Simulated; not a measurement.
# Calculated records

**Ru(0001) / 4.0 Å vacuum / Rh(111) under bias**

The cell holds 24 atoms: 12 Ru and 12 Rh. Cell: a = 2.706 Å, b = 2.706 Å, c = 65.408 Å, α = 90.0°, β = 90.0°, γ = 120.0°. It derives from Ru and Rh. Regions: left lead, 12 atoms (12 Ru); right lead, 12 atoms (12 Rh). Vacuum lies along c.

* method: plane-wave DFT, PBE, PAW files; density and current solved under bias between two reservoirs (Landauer), atoms on ideal sites; PAW set soft_1 (and 1 further level or step)
* program: unnamed code
* settings of one run: cutoff 420 eV, 8×8×1 k-mesh, Fermi-Dirac occupations, smearing width 0.1 eV, left face Ru(0001), right face Rh(111), gap 4 A, plane to plane, PAW set soft 1
* cost: 2 runs, 19 min in all on 4 threads of Arm Neoverse V1, shared host (the runs of this entry)
* notes: The program’s warnings: xc potential rough in thin density.
* conductance at 0 V: 3.6e14 S/m²
* current density at -1.6 V: -5.14e14 A/m²
* current density at -0.8 V: -2.62e14 A/m²
* current density at 0.8 V: 2.65e14 A/m²
* current density at 1.6 V: 4.18e14 A/m²
* voltage drop at 1.6 V: 1.29 V

The junction passes 4.2e14 A/m² at 1.6 V and has a conductance of 3.6e14 S/m² at 0 V. With 0.29 G0 per surface cell the junction lies between tunnelling and contact.

[Hosts, paths, dates, database ids (printed as entryN), source tags and the programs' standing remarks are cut or masked in the printed files.]
